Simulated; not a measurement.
# From LDA to G0W0: MoSeO (2H monolayer (Janus))

Wanted: the fundamental gap of MoSeO (2H monolayer (Janus)) with a many-body correction, and what it costs.

Main program and level: unnamed code; LDA, then G0W0 on it, plane waves, PAW.

### 1. The starting structure

The cell holds 3 atoms: 1 Mo, 1 O and 1 Se. Cell: a = 3.254 Å, b = 3.254 Å, c = 33.600 Å, α = 90.0°, β = 90.0°, γ = 120.0°. Vacuum lies along c.

As a file:

```cif
data_structure
_symmetry_space_group_name_H-M 'P 1'
_symmetry_Int_Tables_number 1
_cell_length_a 3.2544
_cell_length_b 3.2544
_cell_length_c 33.6000
_cell_angle_alpha 90.000
_cell_angle_beta 90.000
_cell_angle_gamma 120.000
_cell_volume 308.18
loop_
_atom_site_label
_atom_site_type_symbol
_atom_site_fract_x
_atom_site_fract_y
_atom_site_fract_z
_atom_site_occupancy
Mo1 Mo 0.33333 0.66667 0.50000 1
O2 O 0.66667 0.33333 0.54728 1
Se3 Se 0.66667 0.33333 0.45272 1
```

The start is a generated structure, not a measured one. The Coulomb interaction is cut off across the vacuum.

### 2. Relaxing the structure

A relaxation at this level of theory: leftover forces would pass straight into the levels.

This step: DFT, LDA, plane waves, PAW; PAW set soft_1.

input.yaml reads:

```yaml
crystal:
  lattice:
    - [3.254361665, 0.0, 0.0]
    - [-1.6271808325, 2.818359875, 0.0]
    - [0.0, 0.0, 33.6]
  atoms:
    - { symbol: Mo, position: [0.3333333333, 0.6666666667, 0.5] }
    - { symbol: O, position: [0.6666666667, 0.3333333333, 0.5472840324] }
    - { symbol: Se, position: [0.6666666667, 0.3333333333, 0.4527159676] }
  periodic: [true, true, false]
kpoints:
  mp_grid: { grid: [9, 9, 1] }
hamiltonian:
  xc: lda
  pseudopotentials: { kind: paw, paw: { folder: soft_1 }, xc_functional: pbe }
scf:
  occupations: { method: fermi_dirac, width: 0.02 }
relax:
  f_tol: 0.01
  max_steps: 100
  cell: {}
```

Run with:

```bash
$ dft run input.yaml --threads 4 --pin off --max-ram 17510MiB --backend cpu --events-out ev --progress --plain --runs-dir out
```

Numbers of over 12 decimals in the logs are rounded to 6 here.

What it wrote:

```text
Engine: dft, aarch64-unknown-linux-gnu
Pseudopotentials: kind: paw
Pseudopotential: Mo, paw, valence charge 14, recommended cutoff 420 eV (normal), soft_1/Mo.paw
Pseudopotential: O, paw, valence charge 6, recommended cutoff 420 eV (normal), soft_1/O.paw
Pseudopotential: Se, paw, valence charge 16, recommended cutoff 420 eV (normal), soft_1/Se.paw
Functional definition: SPW92
  exchange = slater_x
  correlation = pw_c
Crystal: 3 atoms, lattice volume = 308.178 Å³
Basis set: ecut = 420 eV, 6149 PW (Γ)
Bands: 22, of which v1, the nominal top of the filled ones, is band 18 counted from 1 (17 counted from 0)
Symmetry: 6 space group operations
Space group: P3m1 (ITA 156), of the structure as read, at distance tolerance 6.8e-5 Å
k-points: 12 of 81 (time reversal used)
Non-local potential: Mo, projectors of the file, l = 0: 3, l = 1: 2, l = 2: 2, l = 3: 1
Non-local potential: O, projectors of the file, l = 0: 2, l = 1: 2, l = 2: 1
Non-local potential: Se, projectors of the file, l = 0: 2, l = 1: 2, l = 2: 3, l = 3: 1
PAW form: soft (Blöchl's): semilocal exchange-correlation on the pseudo side does not see the compensation charge
PAW frozen core: Mo, regenerated for the run's functional, and the local potential with it (the file was generated under x = pbe(κ = 0.804, μ = 0.219515), c = pbe(β = 0.066725))
PAW frozen core: O, regenerated for the run's functional, and the local potential with it (the file was generated under x = pbe(κ = 0.804, μ = 0.219515), c = pbe(β = 0.066725))
PAW frozen core: Se, regenerated for the run's functional, and the local potential with it (the file was generated under x = pbe(κ = 0.804, μ = 0.219515), c = pbe(β = 0.066725))
PAW one-centre angular grid: Mo, 590 points (default); XC on 64 Gauss nodes
PAW one-centre angular grid: O, 110 points (default); XC on 64 Gauss nodes
PAW one-centre angular grid: Se, 590 points (default); XC on 64 Gauss nodes
Initial density: superposition of atomic densities (neutral atoms: chi_scale 0, normalization atom)
Initial wavefunctions: pseudopotential atomic-orbital guess
Functional: x = slater, c = lda
SCF iter   1: F=—  HF=-10783.677104 eV  |F-HF|=—  |Δ(HF+E_count)|=         —  Δρ=6.23e-2  dr2=2.26e1  ethr=3.10e-3  ⟨swp⟩=14.3  Hψ=2074  notcnv=0
preconditioner: auto → Resta (q_TF=auto, 1.908 Å⁻¹)  ε∞=1.9  [insulator: Δε(μ)=0.921 eV  Ē_g=9.283 eV  σ=0.020 eV  W_gap=1.00  n_scr=20 (ndim 8)  ℏωp=9.0 eV  f_vac=0.800  D(μ)=0.00/eV (n_scr^D=0)  ε∞_Penn≈1.9  vacuum switching on, ρ_ref=6.2e-3 e/Å³]
SCF iter   2: F=—  HF=-10796.302786 eV  |F-HF|=—  |Δ(HF+E_count)|=    1.26e1  Δρ=1.86e-1  dr2=2.93e2  ethr=3.10e-3  ⟨swp⟩=6.8  Hψ=1012  notcnv=0  defer=1  recentre
preconditioner: auto → LDOS  [metal: Δε(μ)=0.023 eV  Ē_g=8.178 eV  σ=0.020 eV  W_gap=0.28  n_scr=20 (ndim 8)  ℏωp=9.0 eV  f_vac=0.805  D(μ)=4.08/eV (n_scr^D=16)  β→1.0]
SCF iter   3: F=—  HF=-10781.488457 eV  |F-HF|=—  |Δ(HF+E_count)|=    1.48e1  Δρ=4.11e-2  dr2=1.17e1  ethr=3.10e-3  ⟨swp⟩=5.0  Hψ=918  notcnv=0  defer=1
SCF iter   4: F=—  HF=-10780.012622 eV  |F-HF|=—  |Δ(HF+E_count)|=    1.48e0  Δρ=1.20e-2  dr2=2.28e0  ethr=3.10e-3  ⟨swp⟩=3.9  Hψ=669  notcnv=0
SCF iter   5: F=—  HF=-10779.836693 eV  |F-HF|=—  |Δ(HF+E_count)|=   1.76e-1  Δρ=6.62e-3  dr2=1.88e-1  ethr=3.10e-3  ⟨swp⟩=2.8  Hψ=449  notcnv=0
SCF iter   6: F=—  HF=-10779.839785 eV  |F-HF|=—  |Δ(HF+E_count)|=   3.09e-3  Δρ=5.20e-3  dr2=3.39e-1  ethr=5.23e-4  ⟨swp⟩=3.1  Hψ=590  notcnv=0
SCF iter   7: F=—  HF=-10779.808864 eV  |F-HF|=—  |Δ(HF+E_count)|=   3.09e-2  Δρ=1.13e-3  dr2=1.11e-2  ethr=5.23e-4  ⟨swp⟩=2.9  Hψ=468  notcnv=0
SCF iter   8: F=—  HF=-10779.808468 eV  |F-HF|=—  |Δ(HF+E_count)|=   3.96e-4  Δρ=2.68e-4  dr2=3.72e-4  ethr=3.09e-5  ⟨swp⟩=2.9  Hψ=506  notcnv=0
SCF iter   9: F=—  HF=-10779.808502 eV  |F-HF|=—  |Δ(HF+E_count)|=   3.45e-5  Δρ=1.18e-4  dr2=2.60e-5  ethr=1.03e-6  ⟨swp⟩=3.1  Hψ=499  notcnv=0
SCF iter  10: F=—  HF=-10779.808390 eV  |F-HF|=—  |Δ(HF+E_count)|=   1.12e-4  Δρ=8.74e-5  dr2=5.72e-5  ethr=7.22e-8  ⟨swp⟩=3.0  Hψ=509  notcnv=0
SCF iter  11: F=—  HF=-10779.808386 eV  |F-HF|=—  |Δ(HF+E_count)|=   4.15e-6  Δρ=2.45e-5  dr2=5.00e-6  ethr=7.22e-8  ⟨swp⟩=1.7  Hψ=310  notcnv=0
SCF iter  12: F=-10779.808385 eV  HF=-10779.808386 eV  |F-HF|=2.55e-8  |Δ(HF+E_count)|=   2.98e-7  Δρ=3.46e-6  dr2=2.95e-8  ethr=2.78e-10  ⟨swp⟩=7.0  Hψ=1559  notcnv=0
SCF 1 converged in 12 iterations: F = -10779.808385 eV  dr2 = 2.95e-8
  greatest PAW one-centre occupation: 1.000 electrons in one spin orbital (limit 2), on the Se atom at site 2 (counted from 0), in its partial waves of l = 2
relax step   1: F+E_penalty+E_count = -10779.80838549 eV  Δ(F+E_penalty+E_count) = +0.000e0 eV  max|allowed force component| = 6.204e0 eV/Å  Δτ_max = 0.0000 Å  P = -12.069 N/m  Ω = 308.178 Å³  fix = [c, alpha, beta]  reactions: c -0.000 N/m  (12 SCF iters, dr2 threshold 1.00e-7 eV, accepted)
[... from here on, the SCF cycles and remarks between the steps are left out ...]
relax step   2: F+E_penalty+E_count = -10781.51601250 eV  Δ(F+E_penalty+E_count) = -1.708e0 eV  max|allowed force component| = 2.923e0 eV/Å  Δτ_max = 0.1974 Å  P = -14.725 N/m  Ω = 304.109 Å³  energy of the carried Pulay correction = +9.670e-4 eV  fix = [c, alpha, beta]  reactions: c -0.000 N/m  (9 SCF iters, dr2 threshold 3.00e-7 eV, accepted)
relax step   3: F+E_penalty+E_count = -10782.09725176 eV  Δ(F+E_penalty+E_count) = -5.812e-1 eV  max|allowed force component| = 1.899e0 eV/Å  Δτ_max = 0.1919 Å  P = -5.241 N/m  Ω = 285.521 Å³  energy of the carried Pulay correction = +5.554e-3 eV  fix = [c, alpha, beta]  reactions: c -0.000 N/m  (8 SCF iters, dr2 threshold 3.00e-7 eV, accepted)
relax step   4: F+E_penalty+E_count = -10782.36379319 eV  Δ(F+E_penalty+E_count) = -2.665e-1 eV  max|allowed force component| = 8.372e-1 eV/Å  Δτ_max = 0.1199 Å  P = -0.530 N/m  Ω = 263.669 Å³  energy of the carried Pulay correction = +1.133e-2 eV  fix = [c, alpha, beta]  reactions: c -0.000 N/m  (9 SCF iters, dr2 threshold 3.00e-7 eV, accepted)
relax step   5: F+E_penalty+E_count = -10782.37964848 eV  Δ(F+E_penalty+E_count) = -1.586e-2 eV  max|allowed force component| = 2.732e-1 eV/Å  Δτ_max = 0.0268 Å  P = -0.235 N/m  Ω = 264.028 Å³  energy of the carried Pulay correction = +1.123e-2 eV  fix = [c, alpha, beta]  reactions: c -0.000 N/m  (7 SCF iters, dr2 threshold 3.00e-7 eV, accepted)
relax step   6: F+E_penalty+E_count = -10782.38102119 eV  Δ(F+E_penalty+E_count) = -1.373e-3 eV  max|allowed force component| = 3.660e-2 eV/Å  Δτ_max = 0.0061 Å  P = +0.126 N/m  Ω = 263.659 Å³  energy of the carried Pulay correction = +1.133e-2 eV  fix = [c, alpha, beta]  reactions: c +0.000 N/m  (7 SCF iters, dr2 threshold 3.00e-7 eV, accepted)
relax step   7: F+E_penalty+E_count = -10782.38100846 eV  Δ(F+E_penalty+E_count) = +1.273e-5 eV  max|allowed force component| = 4.542e-3 eV/Å  Δτ_max = 0.0010 Å  P = -0.025 N/m  Ω = 263.870 Å³  energy of the carried Pulay correction = +1.127e-2 eV  fix = [c, alpha, beta]  reactions: c -0.000 N/m  (5 SCF iters, dr2 threshold 8.37e-8 eV, accepted)
relax step   8: F+E_penalty+E_count = -10782.37616133 eV  Δ(F+E_penalty+E_count) = +4.847e-3 eV  max|allowed force component| = 4.105e-3 eV/Å  Δτ_max = 0.0000 Å  P = -0.151 N/m  Ω = 263.870 Å³  fix = [c, alpha, beta]  reactions: c -0.000 N/m  stress off target by 1.51e-1 N/m on what of the cell is left free  SCF on the basis re-selected at this cell (its energy is not comparable with the rows above)  (9 SCF iters)
relax step   9: F+E_penalty+E_count = -10782.37630163 eV  Δ(F+E_penalty+E_count) = -1.403e-4 eV  max|allowed force component| = 3.473e-3 eV/Å  Δτ_max = 0.0008 Å  P = +0.014 N/m  Ω = 263.498 Å³  energy of the carried Pulay correction = +9.646e-5 eV  fix = [c, alpha, beta]  reactions: c +0.000 N/m  (6 SCF iters, dr2 threshold 3.27e-8 eV, accepted)
relax step  10: F+E_penalty+E_count = -10782.37621044 eV  Δ(F+E_penalty+E_count) = +9.119e-5 eV  max|allowed force component| = 3.544e-3 eV/Å  Δτ_max = 0.0000 Å  P = +0.012 N/m  Ω = 263.498 Å³  fix = [c, alpha, beta]  reactions: c +0.000 N/m  stress off target by 1.21e-2 N/m on what of the cell is left free  SCF on the basis re-selected at this cell (its energy is not comparable with the rows above)  (9 SCF iters)
basis re-selected at this cell: Δ(F+E_penalty+E_count) = +9.119e-5 eV, ΔP = -0.002 N/m vs the last step (what re-selecting the basis moved, of the pressure what is left beyond the Pulay correction that the steps carried, after the strain that the cell walked since its last selection, with what the two solves' SCF thresholds leave and, on support functions, any second-order correction that the steps lacked; it is no m [...]
SCF converged after 9 iterations
Free energy (F): -10782.376210 eV
Harris-Foulkes:  -10782.376210 eV  (|F-HF|=6.55e-11)
Internal energy: -10782.376210 eV  (E = F + TS)
E sigma→0 (E₀):  -10782.376210 eV
Fermi energy:    -5.070617 eV
--- Per-component energies (eV) ---
  E_band       = -1146.415547
  E_kinetic    = 703.132757
  E_local      = -108556.359330  (includes V_loc(G=0)·N_el)
  E_nonlocal   = -143.769216
  E_hartree    = 53826.015195
  E_xc         = -331.304899
  E_vxc        = -401.619106  (∫ρ·V_xc dr)
  E_paw        = -5296.105088  (= ΣΔE_a)
  E_vpaw       = -399.831479  (= ΣTr[D̂ρ^β])
  E_aug_tail   = 0.000440  (compensation charges beyond the density's cutoff)
  E_ewald      = 49013.226832
  E_core_change = 2.787097  (= ΣΔE_core)
  E_smearing   = -0.000000  (= −TS)
  E_closure    = 0.000000  (closes the sum)
  Σ components = -10782.376210   (vs F -10782.376210, Δ=0.00e0)
--- Forces (eV/Å), atoms counted from 1 ---
  atom   1  Mo     0.00000000    -0.00000000     0.00455532
  atom   2  O      0.00000000    -0.00000000    -0.00251529
  atom   3  Se     0.00000000    -0.00000000     0.00104620
  max |Σ_I F_I| component: 3.09e-3 eV/Å
--- 2D stress c σ (N/m, compression-positive) ---
        0.012103      -0.000000      -0.000000
       -0.000000       0.012103      -0.000000
       -0.000000      -0.000000       0.000000
  P = ½ c Tr σ = 0.0121 N/m
--- Relaxed structure (8 steps of the walk, 8 accepted, 2 SCFs on fresh bases) ---
  F+E_penalty+E_count = -10782.37621044 eV   max|allowed force component| = 3.544e-3 eV/Å   (the final SCF, on the basis selected at the relaxed cell)
  cell:  # Å, volume = 263.4978 Å³
    - [3.009217, -1.8144327255184553e-17, 0]
    - [-1.504609, 2.606059, 0]
    - [0, 0, 33.6]
  atoms:
    - { symbol: Mo, position: [0.333333, 0.666667, 0.506598] }
    - { symbol: O, position: [0.666667, 0.333333, 0.539064] }
    - { symbol: Se, position: [0.666667, 0.333333, 0.454338] }
```

Run time: 21 s. Hardware: 4 threads of Arm Neoverse V1, shared host; peak memory 0.55 GiB.

Step by step:

```csv
step,energy less that of the first step (eV),largest force component (eV/Å),volume (Å³)
1,0.0000,6.2045,308.18
2,-1.7076,2.9231,304.11
3,-2.2889,1.8991,285.52
4,-2.5554,0.8372,263.67
5,-2.5713,0.2732,264.03
6,-2.5726,0.0366,263.66
7,-2.5726,0.0045,263.87
8*,-2.5678,0.0041,263.87
9,-2.5679,0.0035,263.50
10*,-2.5678,0.0035,263.50
```

Relaxation steps marked * repeat the geometry before them on a plane-wave basis chosen anew for their cell, so energy and pressure can jump there.

Forces are held to the 6 operations that the run works with; a distortion that breaks them can't arise in this run.

```csv
cell as run,before,after,change
a (Å),3.254,3.009,-7.5 %
b (Å),3.254,3.009,-7.5 %
```

The atoms that moved most (Å, along periodic axes as changes of fractional coordinates times the final cell, across vacuum about the mean position):

```csv
atom,dx,dy,dz,length
O2,0.000,0.000,-0.276,0.276
Mo1,0.000,0.000,0.222,0.222
Se3,0.000,0.000,0.055,0.055
```

Final coordinates:

```
Mo O Se
1.0
     3.00922    0.00000    0.00000
    -1.50461    2.60606    0.00000
     0.00000    0.00000   33.60000
Mo O Se
1 1 1
Direct
  0.33333 0.66667 0.50660
  0.66667 0.33333 0.53906
  0.66667 0.33333 0.45434
```

### 3. Bands along the symmetry lines

The cheap functional maps the bands first; the places of the edges decide which points the dearer methods must see.

The cell differs from the one that the last finished run ended in (c 33.600 → 28.900 Å).

input.yaml reads:

```yaml
crystal:
  lattice:
    - [3.0092173086, 0.0, 0.0]
    - [-1.5046086543, 2.6060586348, 0.0]
    - [0.0, 0.0, 28.9]
  atoms:
    - { symbol: Mo, position: [0.3333333333, 0.6666666667, 0.5115069025] }
    - { symbol: O, position: [0.6666666667, 0.3333333333, 0.5492521945] }
    - { symbol: Se, position: [0.6666666667, 0.3333333333, 0.4507478055] }
  periodic: [true, true, false]
kpoints:
  mp_grid: { grid: [9, 9, 1] }
  band_path:
    path:
      - [0, 0, 0]
      - [0.5, 0, 0]
      - [0.3333333333333, 0.3333333333333, 0]
      - [0, 0, 0]
    npoints: 10
hamiltonian:
  xc: lda
  pseudopotentials: { kind: paw, paw: { folder: soft_1 }, xc_functional: pbe }
scf:
  occupations: { method: fermi_dirac, width: 0.02 }
  n_extra_bands: 5
output:
  eigenvalues: true
  forces: true
  stress: true
  write_density: true
  write_potential: true
  elf: true
  volumetric_format: npy
```

What it wrote:

```text
[...]
Crystal: 3 atoms, lattice volume = 226.639 Å³
Basis set: ecut = 420 eV, 4309 PW (Γ)
Bands: 23, of which v1, the nominal top of the filled ones, is band 18 counted from 1 (17 counted from 0)
Symmetry: 6 space group operations
[...]
k-points: 12 of 81 (time reversal used)
[...]
SCF iter   1: F=—  HF=-10785.306806 eV  |F-HF|=—  |Δ(HF+E_count)|=         —  Δρ=6.52e-2  dr2=1.19e1  ethr=3.10e-3  ⟨swp⟩=15.2  Hψ=2398  notcnv=0
[...]
SCF iter  11: F=-10782.376131 eV  HF=-10782.376131 eV  |F-HF|=1.80e-9  |Δ(HF+E_count)|=   1.96e-8  Δρ=1.47e-6  dr2=3.04e-9  ethr=2.78e-10  ⟨swp⟩=27.2  Hψ=3268  notcnv=0
SCF 1 converged in 11 iterations: F = -10782.376131 eV  dr2 = 3.04e-9
[...]
NSCF: frozen V_eff on 31 k-points
WARN: The output density's exchange-correlation potential varies sharply where the density is thin. Do not read a vacuum level from v_tot or v_xc, or from such a field of the output density. On a cell that repeats whose density bears no net charge and no dipole along the vacuum's axis use v_es (v_loc + v_h of the components); under efield.dipole_correction with no amplitude use v_es + v_field, which holds any externa [...]
SCF converged after 11 iterations
Free energy (F): -10782.376131 eV
[...]
Internal energy: -10782.376131 eV  (E = F + TS)
E sigma→0 (E₀):  -10782.376131 eV
Fermi energy:    -5.070592 eV
[...]
--- Forces (eV/Å), atoms counted from 1 ---
  atom   1  Mo    -0.00000000     0.00000000     0.00493958
  atom   2  O     -0.00000000     0.00000000    -0.00543695
  atom   3  Se    -0.00000000     0.00000000     0.00029546
  max |Σ_I F_I| component: 2.02e-4 eV/Å
--- 2D stress c σ (N/m, compression-positive) ---
        0.012216       0.000000       0.000000
        0.000000       0.012216       0.000000
        0.000000       0.000000       0.000000
  P = ½ c Tr σ = 0.0122 N/m
--- Band table (eV; the first three rows and the last of 12) ---
  k-point 0: bands = [... 14 lower, -9.4568, -7.2319, -7.2319, -5.5031, -3.3500, -3.3500, -2.3776, -2.3776, ... 1 higher]
  k-point 1: bands = [... 14 lower, -9.3199, -7.6850, -7.3914, -5.7140, -3.5009, -3.2540, -3.0739, -2.4089, ... 1 higher]
  k-point 2: bands = [... 14 lower, -9.5019, -8.5375, -7.5744, -6.4190, -4.1761, -3.4183, -2.9099, -2.0931, ... 1 higher]
  k-point 11: bands = [... 14 lower, -10.4622, -9.7116, -8.5991, -6.7445, -4.6242, -3.1801, -2.2434, -1.7553, ... 1 higher]
```

Wall time 5.1 s (4 threads); peak memory 0.5 GiB; 19 s of CPU time.

The column dr2 measures how far the density is from self-consistency, as an energy; F and HF (Harris–Foulkes) agree once it is small.

Numbers from this step:

| Quantity | Value |
| --- | --- |
| filled bands | 18 |
| gap | 0.8790 eV |
| valence top at | Γ |
| conduction bottom at | K |
| least direct gap | 2.116 eV |
| cell height | 28.9 Å |
| thickness between outer atoms | 2.847 Å |
| ionisation potential (top face) | 6.658 eV |
| electron affinity (top face) | 5.779 eV |

The gap is indirect, with the least direct gap 1.24 eV higher.

Electronic bands along the path, in eV, zero at the top of the highest nominally filled band:

```csv
point,band 15,band 16,band 17,band 18,band 19,band 20,band 21,band 22
Γ,-3.95,-1.73,-1.73,0.00,2.15,2.15,3.13,3.13
halfway,-4.25,-3.11,-2.07,-1.10,1.25,2.02,2.70,3.52
M,-4.98,-3.05,-1.79,-1.17,1.42,2.02,2.97,3.93
halfway,-4.60,-3.41,-3.05,-1.03,1.17,2.25,3.21,3.36
K,-4.96,-4.21,-3.10,-1.24,0.88,2.32,3.26,3.75
halfway,-4.15,-3.21,-2.63,-1.09,1.14,1.98,2.58,3.56
Γ,-3.95,-1.73,-1.73,0.00,2.15,2.15,3.13,3.13
```

Electrostatic potential energy in the ca plane at fractional y = 0.333, with atoms of O and Se within 0.2 Å of it. With pseudopotentials it is smooth inside the atoms' cores, unlike the true potential.

Ten even steps from '0' (-28 eV) to '9' (1 eV), each cell a mean:
```
99999999999987311156555458999999999999999999
99999999999885157226762003999999999999999999
99999999999884289516761001999999999999999999
99999999999885146126662004999999999999999999
99999999999987411255555568999999999999999999
99999999999988766664114689999999999999999999
99999999999988877763003689999999999999999999
99999999999988765664224789999999999999999999
```
Columns run along c (16.0 Å, from fractional 0.25 to 0.81 of the cell; values clipped at the 3rd and 97th percentile), rows up along a (3.0 Å). Atoms in or near the plane, at fractional coordinates: O at (0.55, 0.67), Se at (0.45, 0.67).

ELF in the ca plane at fractional y = 0.333, with atoms of O and Se within 0.2 Å of it. It is the smooth field of the valence electrons, not physical close to the nuclei.

Values, 5 rows by 16 columns, each cell a mean:
```
0.00 0.00 0.00 0.00 0.03 0.42 0.81 0.65 0.43 0.40 0.75 0.34 0.02 0.00 0.00 0.00
0.00 0.00 0.00 0.00 0.06 0.60 0.84 0.29 0.44 0.53 0.68 0.51 0.03 0.00 0.00 0.00
0.00 0.00 0.00 0.00 0.03 0.42 0.81 0.63 0.43 0.41 0.74 0.34 0.02 0.00 0.00 0.00
0.00 0.00 0.00 0.00 0.00 0.07 0.33 0.46 0.27 0.28 0.22 0.05 0.00 0.00 0.00 0.00
0.00 0.00 0.00 0.00 0.00 0.06 0.31 0.45 0.25 0.26 0.20 0.04 0.00 0.00 0.00 0.00
```
Columns run along c (16.0 Å, from fractional 0.20 to 0.76 of the cell), rows up along a (3.0 Å). Atoms in or near the plane, at fractional coordinates: O at (0.55, 0.67), Se at (0.45, 0.67).

[end of part 1 of 2]

[Paths, hosts, dates, memory and timing lines, banners, echoed tables and standing remarks are left out of the program output.]

[Logs are printed without paths, hosts, clocks, repeated set-up lines and the standing remarks that a program may print on its own settings, such as how far it seeks lower states.]

[Runs of the session that timed out or met a known fault of the program may be left out.]

[Cells called generated may have been cut or substituted from an entry of the Crystallography Open Database or the Materials Project.]

[Hosts, paths, dates, database ids (printed as entryN), source tags and the programs' standing remarks are cut or masked in the printed files.]
